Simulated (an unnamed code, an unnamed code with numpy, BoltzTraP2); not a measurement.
# Strain and the band edges of KLuTe2 (invented, CuAu-ordered zincblende type), part 2 of 2

Wanted: volume and shear deformation potentials of KLuTe2 (invented, CuAu-ordered zincblende type), with elastic constants from the same runs. The cell was relaxed beforehand at this level; its volume lies 16.5 % under that of the starting entry.

unnamed code; DFT PBE, scalar-relativistic, plane waves, PAW.

So far. Step 5 (Strained cell: uniform, -0.5 %): The pressure is 0.29 GPa.

## 8. Strained cell: along z, +0.5 %

A stretch along z gives the potentials and stresses for that axis.

The cell differs from the one that the last finished run ended in (a 4.750 → 4.773 Å, c 8.315 → 8.356 Å).

input.yaml reads:

```yaml
crystal:
  lattice:
    - [4.7733939118, 0.0, 0.0]
    - [0.0, 4.7733939118, 0.0]
    - [0.0, 0.0, 8.3563542855]
  atoms:
    - { symbol: K, position: [0.0, 0.0, 0.0] }
    - { symbol: Lu, position: [0.5, 0.5, 0.5] }
    - { symbol: Te, position: [0.0, 0.5, 0.2998050273] }
    - { symbol: Te, position: [0.5, 0.0, 0.7001949727] }
kpoints:
  mp_grid: { grid: [6, 6, 4] }
hamiltonian:
  xc: pbe
scf:
  occupations: { method: gaussian, width: 0.01 }
  n_extra_bands: 8
output:
  forces: true
  stress: true
  eigenvalues: true
  eigenstates: { kpoints: [[0.0, 0.0, 0.0], [0.5, 0.5, 0.0], [0.0, 0.0, 0.0]] }
  write_potential: true
  volumetric_format: npy
relax:
  adjacent_minimum: "off"
  f_tol: 0.002
  max_steps: 30
```

Run with:

```console
> dft run input.yaml --threads 2 --pin off --max-ram 5120MiB --backend cpu --events-out ev --progress --plain --runs-dir out
```

Numbers of over 12 decimals in the logs are rounded to 6 here.

Output:

```text
[...]
Crystal: 4 atoms, lattice volume = 190.402 Å³
Basis set: ecut = 420 eV, 3667 PW (Γ), exchange–correlation on 64×64×120 points (8 copies of the dense FFT grid, shifted against one another)
Bands: 41, of which v1, the nominal top of the filled ones, is band 33 counted from 1 (32 counted from 0)
Symmetry: 8 space group operations
[...]
k-point 29: bands = [... 29 lower, 2.5331, 3.1595, 3.1595, 3.3024, 6.2433, 6.2433, 7.1512, 7.3531, ... 4 higher]
--- Relaxed structure (3 steps of the walk, 3 accepted, 0 SCFs on fresh bases) ---
  F+E_penalty+E_count = -30234.48120440 eV   max|allowed force component| = 2.894e-6 eV/Å
  atoms:
    - { symbol: K, position: [0, 0.0, 0] }
    - { symbol: Lu, position: [0.5, 0.5, 0.5] }
    - { symbol: Te, position: [0, 0.5, 0.300217] }
    - { symbol: Te, position: [0.5, 0.0, 0.699783] }
[key lines of the parts left out:]
SCF converged after 5 iterations
Free energy (F): -30234.481204 eV
Fermi energy:    4.990796 eV
P = ⅓ Tr σ = -0.1028 GPa (-1.028 kbar)
```

Run time: 18 s. Hardware: 2 threads of Intel Xeon 6975P-C (Granite Rapids), shared host; peak memory 0.6 GiB; 36 s of CPU time.

From the run's Fermi level; bands 1 to 33 are filled. Levels at the listed points:

```csv
k1,k2,k3,band 31 (eV),band 32 (eV),band 33 (eV),band 34 (eV),band 35 (eV),band 36 (eV)
0,0,0,-2.168,-1.145,-1.145,1.145,1.731,1.962
0.5,0.5,0,-1.828,-1.828,-1.431,1.219,1.219,1.937
0,0,0,-2.168,-1.145,-1.145,1.145,1.731,1.962
```

## 9. Strained cell: along z, -0.5 %

The opposite sign, so that central differences cancel the even orders.

The cell differs from the one that the last finished run ended in (c 8.356 → 8.273 Å).

input.yaml, as its differences from that of step 8:

```diff
@@ -4,3 +4,3 @@
     - [0.0, 4.7733939118, 0.0]
-    - [0.0, 0.0, 8.3563542855]
+    - [0.0, 0.0, 8.2732064817]
   atoms:
```

Output:

```text
[...]
Crystal: 4 atoms, lattice volume = 188.507 Å³
Basis set: ecut = 420 eV, 3635 PW (Γ), exchange–correlation on 64×64×120 points (8 copies of the dense FFT grid, shifted against one another)
Bands: 41, of which v1, the nominal top of the filled ones, is band 33 counted from 1 (32 counted from 0)
Symmetry: 8 space group operations
[...]
k-point 29: bands = [... 29 lower, 2.5960, 3.2374, 3.2374, 3.3688, 6.3127, 6.3127, 7.2239, 7.4206, ... 4 higher]
--- Relaxed structure (3 steps of the walk, 3 accepted, 0 SCFs on fresh bases) ---
  F+E_penalty+E_count = -30234.48116998 eV   max|allowed force component| = 1.115e-6 eV/Å
  atoms:
    - { symbol: K, position: [0, 0.0, 0.0] }
    - { symbol: Lu, position: [0.5, 0.5, 0.5] }
    - { symbol: Te, position: [0, 0.5, 0.299394] }
    - { symbol: Te, position: [0.5, 0.0, 0.700606] }
[key lines of the parts left out:]
SCF converged after 5 iterations
Free energy (F): -30234.481170 eV
Fermi energy:    5.063634 eV
P = ⅓ Tr σ = 0.1072 GPa (1.072 kbar)
```

Run time: 19 s. Hardware: 2 threads; peak memory 0.59 GiB; 38 s of CPU time.

From the run's Fermi level; bands 1 to 33 are filled. Levels at the listed points:

```csv
k1,k2,k3,band 31 (eV),band 32 (eV),band 33 (eV),band 34 (eV),band 35 (eV),band 36 (eV)
0,0,0,-2.166,-1.159,-1.159,1.159,1.771,1.961
0.5,0.5,0,-1.823,-1.823,-1.424,1.212,1.212,1.931
0,0,0,-2.166,-1.159,-1.159,1.159,1.771,1.961
```

## 10. Deformation potentials

Levels of different cells share no zero. Differences between bands need none; single edges are taken against the potential at the nuclei and a deep semicore band.

This step: DFT PBE, scalar-relativistic, plane waves, PAW (unnamed code with numpy post-processing).

This step gave:

```
modulus for uniform scaling (Voigt)     : 18.6 GPa
conduction volume potential             : -0.437 eV, from the deepest semicore band
valence volume potential                : 2.011 eV, from the deepest semicore band
longitudinal constants                  : 27.5, 27.5, 31.7 GPa, along x, y and z of the run's Cartesian frame, ions relaxed
effective acoustic potentials           : 0.63, 3.28 eV, electrons and holes, as the scattering model takes them: the volume part, with a shear part where a uniaxial potential or b and d were obtained; below cubic symmetry the r.m.s. over the strain directions that were run, each counted once
bulk modulus                            : 18 GPa
volume deformation potential of the gap : -2.448 eV, dE_gap/dlnV
pressure coefficient of the gap         : 130.2 meV/GPa
```

Central differences at +-0.005; hydro per unit volume strain; mean over a degenerate set; potential at the nuclei: smooth potential under a Gaussian of 0.2 Å, mean over atoms; neither reference gives absolute potentials. Deformation, by row:

```csv
strain,band,point,kx (Å⁻¹),ky (Å⁻¹),kz (Å⁻¹),"dE/d(strain), from the electrostatic potential at the nuclei (eV)",the same from the deepest semicore band (eV),lowest branch less the mean (eV),highest branch less the mean (eV)
hydro,conduction,Γ,0,0,0,-1.094,-0.437,-,-
hydro,conduction,M,-0.658,-0.658,0,1.751,2.409,0,0
hydro,valence,Γ,0,0,0,1.354,2.011,0,0
xx,conduction,Γ,0,0,0,-1.936,-0.83,-,-
xx,conduction,M,-0.658,-0.658,0,1.307,2.413,-1.152,1.152
xx,valence,Γ,0,0,0,0.321,1.427,-3.078,3.078
zz,conduction,Γ,0,0,0,0.586,0.329,-,-
zz,conduction,M,-0.658,-0.658,0,2.636,2.38,0,0
zz,valence,Γ,0,0,0,3.412,3.156,0,0
```

One per cent more volume, by uniform scaling, moves the gap of 2.31 eV by -24 meV.

## 11. Summary of results

```yaml
modulus_for_uniform_scaling_voigt: 18.6 GPa
conduction_volume_potential: -0.437 eV, from the deepest semicore band
valence_volume_potential: 2.011 eV, from the deepest semicore band
longitudinal_constants: 27.5, 27.5, 31.7 GPa, along x, y and z of the run's Cartesian frame, ions relaxed
effective_acoustic_potentials: 0.63, 3.28 eV, electrons and holes, as the scattering model takes them: the volume part, with a shear part where a uniaxial potential or b and d were obtained; below cubic symmetry the r.m.s. over the strain directions that were run, each counted once
bulk_modulus: 18 GPa
volume_deformation_potential_of_the_gap: -2.448 eV, dE_gap/dlnV
pressure_coefficient_of_the_gap: 130.2 meV/GPa
```

**Reading.** The gap changes by -2.45 eV per unit of uniform volume strain, and by 130 meV per GPa of hydrostatic pressure. Uniform shrinking of the cell opens the gap. Differences between bands need no reference. Shifts of a single edge depend on the reference, and neither one used here is absolute. The order of the valleys is fragile: by their volume potentials in PBE the M valley drops below the Γ valley at a volume change of about -2.2 %. Spin–orbit coupling is left out, which can shift and split bands of the heavier elements. The structure was built on a prototype and is not known to exist; its stability against other structures was not tested. Below cubic symmetry pressure strains the axes unequally, so the pressure coefficient is built from the potentials along the axes and differs from −a/B.

[Launcher and loader lines and one remark on files are left out of these logs.]

[Logs are printed without paths, hosts, clocks, repeated set-up lines and the standing remarks that a program may print on its own settings, such as how far it seeks lower states.]

[Hosts, paths, dates, database ids (printed as entryN), source tags and the programs' standing remarks are cut or masked in the printed files.]
